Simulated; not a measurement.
# Cr in Ru(0001), 2x2: scattering by a point defect

How strong a scatterer is Cr in Ru(0001), 2x2, and does relaxation matter?

Calculated with an electronic-structure code; plane-wave DFT, PBE, PAW files, collinear spin; ballistic transport by layer matching (Landauer), zero bias; PAW set soft_1, in the first sound run; inputs show where later runs differ.

This is a report of a sequence of runs, with most program output left out.

## 1. Set-up

The cell holds 64 atoms: 63 Ru and 1 Cr. Cell: a = 5.412 Å, b = 5.412 Å, c = 34.255 Å, α = 90.0°, β = 90.0°, γ = 120.0°. It derives from Ru. Regions: lead, 40 atoms (40 Ru); scattering region, 24 atoms (23 Ru and 1 Cr). The structure is stacked along c, and the current runs across the ab planes.

## 2. Transmission at ideal sites

The defect sits in one plane of the supercell, all atoms on ideal sites; the layers about the cell's end are the lead. The mesh across the current, 12×12, is finer than the density's, because channels open and close sharply across the zone. Energies from -0.1 to 0.1 eV in steps of 0.05 eV are too few for the program's thermal sum, so it prints no conductance; for a metal the transmission near the Fermi level serves, at a fraction of the cost.

Input file input.yaml:

```yaml
crystal:
  lattice:
    - [5.4116, 0.0, 0.0]
    - [-2.7058, 4.6865830751, 0.0]
    - [0.0, 0.0, 34.2552]
  atoms:
    - { symbol: Ru, position: [0.1666666667, 0.3333333333, 0.03125] }
    - { symbol: Ru, position: [0.1666666667, 0.8333333333, 0.03125] }
    - { symbol: Ru, position: [0.6666666667, 0.3333333333, 0.03125] }
    - { symbol: Ru, position: [0.6666666667, 0.8333333333, 0.03125] }
    - { symbol: Ru, position: [0.3333333333, 0.1666666667, 0.09375] }
    - { symbol: Ru, position: [0.3333333333, 0.6666666667, 0.09375] }
    - { symbol: Ru, position: [0.8333333333, 0.1666666667, 0.09375] }
    - { symbol: Ru, position: [0.8333333333, 0.6666666667, 0.09375] }
[... 52 atom lines left out ...]
    - { symbol: Ru, position: [0.3333333333, 0.1666666667, 0.96875] }
    - { symbol: Ru, position: [0.3333333333, 0.6666666667, 0.96875] }
    - { symbol: Ru, position: [0.8333333333, 0.1666666667, 0.96875] }
    - { symbol: Ru, position: [0.8333333333, 0.6666666667, 0.96875] }
magnetization:
  spin_polarized: true
kpoints:
  mp_grid: { grid: [5, 5, 1] }
hamiltonian:
  xc: pbe
  pseudopotentials: { kind: paw, paw: { folder: soft_1 } }
scf:
  occupations: { method: fermi_dirac, width: 0.1 }
output:
  transmission: { leads: [[0, 8]], kmesh: [12, 12], e_range: [-0.1, 0.1], de: 0.05 }
  write_potential: true
  write_density: true
  volumetric_format: npy
  elf: true
```

The run is started by

```bash
dft run input.yaml --threads 8 --pin off --max-ram 15360MiB --backend cpu --events-out ev --progress --plain --runs-dir out
```

It took 13 min on 8 threads of Intel Xeon Platinum 8375C at 2.90GHz (Ice Lake), shared host; peak memory 9.3 GiB.

Numbers from this step:

```yaml
free_energy: -373738.3930 eV
energy_at_zero_smearing: -373737.3717 eV
fermi_energy: 23.24 eV
cell_area: 25.36 Å²
transmission_spin_up: 4.984
transmission_spin_down: 4.984
open_channels_spin_up: 5.931
open_channels_spin_down: 5.931
step_of_the_lead_s_potential: 1.8 meV
```

Per spin. Table of transmission, zone mean, T up = T down by energy, zero at the Fermi level:

```csv
energy (eV),"transmission, zone mean, T up = T down"
-0.1000,4.93
-0.0500,5.00
0.0000,4.98
0.0500,5.00
0.1000,4.73
```

Per spin. Table of open channels, zone mean, lead up = lead down by energy, zero at the Fermi level:

```csv
energy (eV),"open channels, zone mean, lead up = lead down"
-0.1000,5.64
-0.0500,6.01
0.0000,5.93
0.0500,5.81
0.1000,5.22
```

Transmission over k1 and k2. At 0.0000 eV from the Fermi level, spin up.

Values, 12 rows by 12 columns:
```
 4.0  5.1  4.6  3.0  3.0  4.6  5.1  4.0  4.9  3.6  3.6  4.9
 3.0  4.6  4.8  4.8  4.8  4.8  4.8  4.6  3.0  3.6  2.9  3.6
 2.6  3.0  4.8  6.7  5.9  5.9  6.7  4.8  3.0  2.6  3.6  3.6
 3.0  3.0  4.8  5.9  6.7  9.3  6.7  5.9  4.8  3.0  3.0  4.9
 4.0  4.6  4.8  5.9  9.3 11.5 11.5  9.3  5.9  4.8  4.6  4.0
 5.0  5.1  4.8  6.7  6.7 11.5 11.5 11.5  6.7  6.7  4.8  5.1
 4.0  4.0  4.6  4.8  5.9  9.3 11.5 11.5  9.3  5.9  4.8  4.6
 3.0  4.9  3.0  3.0  4.8  5.9  6.7  9.3  6.7  5.9  4.8  3.0
 2.6  3.6  3.6  2.6  3.0  4.8  6.7  5.9  5.9  6.7  4.8  3.0
 3.0  3.6  2.9  3.6  3.0  4.6  4.8  4.8  4.8  4.8  4.8  4.6
 4.0  4.9  3.6  3.6  4.9  4.0  5.1  4.6  3.0  3.0  4.6  5.1
 5.0  4.0  3.0  2.6  3.0  4.0  5.0  4.0  3.0  2.6  3.0  4.0
```
Columns: k1 (b1) from -0.5 to 0.417; rows upwards: k2 (b2) from -0.5 to 0.417.

Open channels over k1 and k2. At 0.0000 eV from the Fermi level, spin up.

Values, 12 rows by 12 columns:
```
 6.0  7.0  5.0  4.0  4.0  5.0  7.0  6.0  7.0  5.0  5.0  7.0
 4.0  5.0  5.0  5.0  5.0  5.0  5.0  5.0  4.0  5.0  4.0  5.0
 3.0  4.0  5.0  7.0  7.0  7.0  7.0  5.0  4.0  3.0  5.0  5.0
 4.0  4.0  5.0  7.0  7.0 11.0  7.0  7.0  5.0  4.0  4.0  7.0
 6.0  5.0  5.0  7.0 11.0 12.0 12.0 11.0  7.0  5.0  5.0  6.0
 6.0  7.0  5.0  7.0  7.0 12.0 12.0 12.0  7.0  7.0  5.0  7.0
 6.0  6.0  5.0  5.0  7.0 11.0 12.0 12.0 11.0  7.0  5.0  5.0
 4.0  7.0  4.0  4.0  5.0  7.0  7.0 11.0  7.0  7.0  5.0  4.0
 3.0  5.0  5.0  3.0  4.0  5.0  7.0  7.0  7.0  7.0  5.0  4.0
 4.0  5.0  4.0  5.0  4.0  5.0  5.0  5.0  5.0  5.0  5.0  5.0
 6.0  7.0  5.0  5.0  7.0  6.0  7.0  5.0  4.0  4.0  5.0  7.0
 6.0  6.0  4.0  3.0  4.0  6.0  6.0  6.0  4.0  3.0  4.0  6.0
```
Columns: k1 (b1) from -0.5 to 0.417; rows upwards: k2 (b2) from -0.5 to 0.417.

Transmission over k1 and k2. At 0.0000 eV from the Fermi level, spin down.

Ten even steps from '_' (2.6) to '@' (11.5):
```
..::::____::::..::....::
__::::::::::::::__..__..
____::==----==::____....
____::--==##==--::____::
..::::--##@@@@##--::::..
::::::====@@@@@@====::::
....::::--##@@@@##--::::
__::____::--==##==--::__
__....____::==----==::__
__..__..__::::::::::::::
..::....::..::::____::::
::..______..::..______..
```
Columns: k1 (b1) from -0.5 to 0.417; rows upwards: k2 (b2) from -0.5 to 0.417.

Open channels over k1 and k2. At 0.0000 eV from the Fermi level, spin down.

Values, 12 rows by 12 columns:
```
 6.0  7.0  5.0  4.0  4.0  5.0  7.0  6.0  7.0  5.0  5.0  7.0
 4.0  5.0  5.0  5.0  5.0  5.0  5.0  5.0  4.0  5.0  4.0  5.0
 3.0  4.0  5.0  7.0  7.0  7.0  7.0  5.0  4.0  3.0  5.0  5.0
 4.0  4.0  5.0  7.0  7.0 11.0  7.0  7.0  5.0  4.0  4.0  7.0
 6.0  5.0  5.0  7.0 11.0 12.0 12.0 11.0  7.0  5.0  5.0  6.0
 6.0  7.0  5.0  7.0  7.0 12.0 12.0 12.0  7.0  7.0  5.0  7.0
 6.0  6.0  5.0  5.0  7.0 11.0 12.0 12.0 11.0  7.0  5.0  5.0
 4.0  7.0  4.0  4.0  5.0  7.0  7.0 11.0  7.0  7.0  5.0  4.0
 3.0  5.0  5.0  3.0  4.0  5.0  7.0  7.0  7.0  7.0  5.0  4.0
 4.0  5.0  4.0  5.0  4.0  5.0  5.0  5.0  5.0  5.0  5.0  5.0
 6.0  7.0  5.0  5.0  7.0  6.0  7.0  5.0  4.0  4.0  5.0  7.0
 6.0  6.0  4.0  3.0  4.0  6.0  6.0  6.0  4.0  3.0  4.0  6.0
```
Columns: k1 (b1) from -0.5 to 0.417; rows upwards: k2 (b2) from -0.5 to 0.417.

Valence density in the ca plane at fractional y = 0.333, with atoms of Ru and Cr within 0.2 Å of it. It is the smooth field of the valence electrons, not physical close to the nuclei.

Ten steps, logarithmic in the rise over the least value, from '0' (0 e/Å³) to '9' (20 e/Å³), each cell a mean:
```
01100124420001100134420000000244310011001244
01110124420011100134320011100244310011101244
35531012210145531122211245420122111355310122
67763000001368752000001478741000002578631000
68874100001478862000002588751000003688741000
57763001001367752001001477641001002577631011
24431012210134421122210244310122211244310122
01100124420001100134420001000244310011001244
01110124420011100134320000000244310011101244
35531012210145531122210134310122111355310122
67763000001368752000000378730000002578631000
68874100001478862000001589840000003688741000
57763001001367752001000378630001002577631011
24431012210134421122210023200122211244310122
```
Columns run along c (16.0 Å, from fractional 0.27 to 0.73 of the cell), rows up along a (5.4 Å). Atoms in or near the plane, at fractional coordinates: Ru at (0.28, 0.17), Ru at (0.28, 0.67), Ru at (0.41, 0.17), Ru at (0.41, 0.67), Cr at (0.53, 0.17), Ru at (0.53, 0.67), Ru at (0.66, 0.17), Ru at (0.66, 0.67).

ELF of down spins in the ca plane at fractional y = 0.333, with atoms of Ru and Cr within 0.2 Å of it. It is the smooth field of the valence electrons, not physical close to the nuclei.

Ten even steps from '0' (0.19) to '9' (0.90), each cell a mean:
```
11111013310111111023201100011123201111110133
11111013210111111023201111111023101111110133
13321111111123311111111134311111111133211111
45551110111255541110111355521110111455511100
55452111111254541111111354531111111454521111
45541110011155531110111255521110111455411100
13311101111123211111111123211111111123111111
11111013310111111023201111111023101111110133
11111013210111111023211100011123101111110133
13321111111123311111111001001111111133211111
45551110111255541110120157510210111455511100
55452111111254541111220279710211111454521111
45541110011155531110110057400110111455411100
13311101111123211111111001001111111123111111
```
Columns run along c (16.0 Å, from fractional 0.27 to 0.73 of the cell), rows up along a (5.4 Å). Atoms in or near the plane, at fractional coordinates: Ru at (0.28, 0.17), Ru at (0.28, 0.67), Ru at (0.41, 0.17), Ru at (0.41, 0.67), Cr at (0.53, 0.17), Ru at (0.53, 0.67), Ru at (0.66, 0.17), Ru at (0.66, 0.67).

ELF in the ca plane at fractional y = 0.333, with atoms of Ru and Cr within 0.2 Å of it. It is the smooth field of the valence electrons, not physical close to the nuclei.

Values, 8 rows by 16 columns, each cell a mean:
```
0.27 0.27 0.34 0.30 0.28 0.28 0.29 0.34 0.28 0.27 0.28 0.38 0.26 0.27 0.26 0.39
0.43 0.34 0.28 0.28 0.38 0.39 0.28 0.28 0.33 0.45 0.28 0.29 0.29 0.46 0.29 0.29
0.55 0.43 0.30 0.29 0.50 0.50 0.29 0.30 0.43 0.55 0.30 0.30 0.35 0.57 0.35 0.29
0.45 0.34 0.28 0.28 0.39 0.40 0.27 0.27 0.34 0.46 0.28 0.27 0.30 0.48 0.30 0.27
0.27 0.27 0.34 0.30 0.28 0.28 0.29 0.34 0.28 0.27 0.28 0.38 0.26 0.27 0.26 0.39
0.43 0.34 0.28 0.28 0.38 0.39 0.28 0.29 0.26 0.33 0.27 0.29 0.30 0.46 0.29 0.29
0.55 0.43 0.30 0.29 0.50 0.50 0.29 0.32 0.38 0.70 0.28 0.30 0.35 0.57 0.35 0.29
0.45 0.34 0.28 0.28 0.39 0.40 0.28 0.28 0.26 0.35 0.27 0.27 0.30 0.47 0.30 0.27
```
Columns run along c (16.0 Å, from fractional 0.27 to 0.73 of the cell), rows up along a (5.4 Å). Atoms in or near the plane, at fractional coordinates: Ru at (0.28, 0.17), Ru at (0.28, 0.67), Ru at (0.41, 0.17), Ru at (0.41, 0.67), Cr at (0.53, 0.17), Ru at (0.53, 0.67), Ru at (0.66, 0.17), Ru at (0.66, 0.67).

Nearest the Fermi level spin up passes 4.98 of 5.93 channels of the lower lead and spin down 4.98 of 5.93.

## 3. Resistance at ideal sites

This step: plane-wave DFT, PBE, PAW files, collinear spin; ballistic transport by layer matching (Landauer), zero bias; area resistance of the defect plane and resistivity an atomic per cent; PAW set soft_1.

This step gave:

| Item | Value |
| --- | --- |
| area resistance | 0.1021 fΩ m² |
| T over the leads' mean channel count | 0.8442 |
| spin asymmetry γ | 7.50e-5 (R down - R up) / (R down + R up) |
| resistivity per at.% scaled from this dense plane, with the factor 3/4 for isotropic scattering | 1.430 µΩ cm |

Averaged over the energies near the Fermi level, 84.4 % of the channels pass, which makes 0.102 fΩ m².

By hand, with means over the energies near the Fermi level: RA per spin = A (h/e²)(1/T − ½[1/N₁ + 1/N₂]); spin up: 25.36×10⁻²⁰ m² × 25 813 Ω × (1/4.995 − ½[1/5.917 + 1/5.917]) = 0.204 fΩ m²; spin down: 25.36×10⁻²⁰ m² × 25 813 Ω × (1/4.995 − ½[1/5.917 + 1/5.917]) = 0.204 fΩ m². The spins conduct in parallel, so 1/RA = 1/0.204 + 1/0.204 and RA = 0.102 fΩ m²; γ = (0.204 − 0.204)/(0.204 + 0.204) = 0.

## 4. Relaxing the neighbours

The neighbours of the defect are let go while the lead's layers stay on their sites, since a lead must repeat to 0.01 Å.

This step: plane-wave DFT, PBE, PAW files, collinear spin; relaxation with the lead's layers held; PAW set soft_1.

Edit input.yaml of step 2 so:

```diff
@@ -79,7 +79,6 @@
   occupations: { method: fermi_dirac, width: 0.1 }
-output:
-  transmission: { leads: [[0, 8]], kmesh: [12, 12], e_range: [-0.1, 0.1], de: 0.05 }
-  write_potential: true
-  write_density: true
-  volumetric_format: npy
-  elf: true
+relax:
+  f_tol: 0.03
+  max_steps: 40
+  constraints:
+    - { sites: [0, 1, 2, 3, 4, 5, 6, 7, 8, 9, 10, 11, 12, 13, 14, 15, 16, 17, 18, 19, 44, 45, 46, 47, 48, 49, 50, 51, 52, 53, 54, 55, 56, 57, 58, 59, 60, 61, 62, 63] }
```

Elapsed: 10 min, on 8 threads; peak memory 8.4 GiB.

Step by step:

```csv
step,energy less that of the first step (eV),largest force component (eV/Å)
1,0.0000,0.2501
2,-0.0283,0.0825
3,-0.0311,0.0092
```

The atoms that moved most (Å):

```csv
atom,dx,dy,dz,length
Ru31,0.011,0.007,0.024,0.028
Ru29,-0.011,0.007,0.024,0.028
Ru30,0.000,-0.013,0.024,0.028
Ru39,0.011,0.007,-0.022,0.025
Ru37,-0.011,0.007,-0.022,0.025
Ru38,0.000,-0.013,-0.022,0.025
Ru25,0.000,0.000,0.016,0.016
Ru41,0.000,0.000,-0.013,0.013
```

This step gave:

```
free energy             : -373738.4244 eV
energy at zero smearing : -373737.4021 eV
```

The largest force component on a free atom ends at 0.0092 eV/Å, under the tolerance of 0.03, after 3 steps.

## 5. Transmission after relaxation, relaxed yes

The transmission is solved again on the relaxed atoms.

This step: plane-wave DFT, PBE, PAW files, collinear spin; ballistic transport by layer matching (Landauer), zero bias; PAW set soft_1.

Input file input.yaml:

```yaml
crystal:
  lattice:
    - [5.4116, 0.0, 0.0]
    - [-2.7058, 4.6865830751, 0.0]
    - [0.0, 0.0, 34.2552]
  atoms:
    - { symbol: Ru, position: [0.1666666667, 0.3333333333, 0.03125] }
    - { symbol: Ru, position: [0.1666666667, 0.8333333333, 0.03125] }
    - { symbol: Ru, position: [0.6666666667, 0.3333333333, 0.03125] }
    - { symbol: Ru, position: [0.6666666667, 0.8333333333, 0.03125] }
    - { symbol: Ru, position: [0.3333333333, 0.1666666667, 0.09375] }
    - { symbol: Ru, position: [0.3333333333, 0.6666666667, 0.09375] }
    - { symbol: Ru, position: [0.8333333333, 0.1666666667, 0.09375] }
    - { symbol: Ru, position: [0.8333333333, 0.6666666667, 0.09375] }
[... 52 atom lines left out ...]
    - { symbol: Ru, position: [0.3333333333, 0.1666666667, 0.96875] }
    - { symbol: Ru, position: [0.3333333333, 0.6666666667, 0.96875] }
    - { symbol: Ru, position: [0.8333333333, 0.1666666667, 0.96875] }
    - { symbol: Ru, position: [0.8333333333, 0.6666666667, 0.96875] }
magnetization:
  spin_polarized: true
kpoints:
  mp_grid: { grid: [5, 5, 1] }
hamiltonian:
  xc: pbe
  pseudopotentials: { kind: paw, paw: { folder: soft_1 } }
scf:
  occupations: { method: fermi_dirac, width: 0.1 }
output:
  transmission:
    leads: [[0, 8]]
    kmesh: [10, 10]
    e_range: [-0.05, 0.05]
    de: 0.05
  write_potential: true
  write_density: true
  volumetric_format: npy
```

The job ended after 11 min (8 threads; peak memory 9.3 GiB).

Numbers from this step:

```
free energy                  : -373738.4242 eV
energy at zero smearing      : -373737.4019 eV
transmission, spin up        : 4.754
transmission, spin down      : 4.754
open channels, spin up       : 5.28
open channels, spin down     : 5.28
step of the lead's potential : 1.5 meV
```

Per spin. Table of transmission, zone mean, T up = T down by energy, zero at the Fermi level:

```csv
energy (eV),"transmission, zone mean, T up = T down"
-0.0500,4.74
0.0000,4.75
0.0500,5.05
```

Nearest the Fermi level spin up passes 4.75 of 5.28 channels of the lower lead and spin down 4.75 of 5.28.

## 6. Resistance after relaxation

This step: plane-wave DFT, PBE, PAW files, collinear spin; ballistic transport by layer matching (Landauer), zero bias; area resistance of the defect plane and resistivity an atomic per cent; PAW set soft_1.

Numbers from this step:

- area resistance: 0.08012 fΩ m²
- T over the leads' mean channel count: 0.8814
- spin asymmetry γ: 5.22e-5 (R down - R up) / (R down + R up)
- resistivity per at.% scaled from this dense plane, with the factor 3/4 for isotropic scattering: 1.123 µΩ cm

Averaged over the energies near the Fermi level, 88.1 % of the channels pass, which makes 0.0801 fΩ m², against 0.102 on ideal sites.

## 7. Outcome

```
share of channels that pass, rigid                                : 0.844
area resistance, rigid                                            : 0.102 fΩ m²
resistivity per at.% from the area resistance, times 3/4, rigid   : 1.43 µΩ cm
share of channels that pass, relaxed                              : 0.881
area resistance, relaxed                                          : 0.0801 fΩ m²
resistivity per at.% from the area resistance, times 3/4, relaxed : 1.12 µΩ cm
```

The plane of defects adds 0.080 fΩ m². Scaled to one atomic per cent that is 1.5 µΩ cm as it stands and 1.1 with the factor 3/4 for isotropic scattering on a spherical Fermi surface. These are rough estimates of the dilute value, not bounds. One Cr in each 2x2 cell reflects 12 % of the lead's channels. The relaxed cell differs by -22 % in resistance; between the two runs the lead's own channel count goes from 11.8 to 11, so sampling may have a part in it. The run was started with a moment but lost it, so both spins scatter alike. The defects form a dense periodic sheet that scatters coherently, unlike a dilute random alloy. T and N are means over the solved energies nearest the Fermi level. One magnetic start was tried, and the two spins conduct in parallel without mixing.

[Logs are printed without paths, hosts, clocks, repeated set-up lines and the standing remarks that a program may print on its own settings, such as how far it seeks lower states.]

[Hosts, paths, dates, database ids (printed as entryN), source tags and the programs' standing remarks are cut or masked in the printed files.]
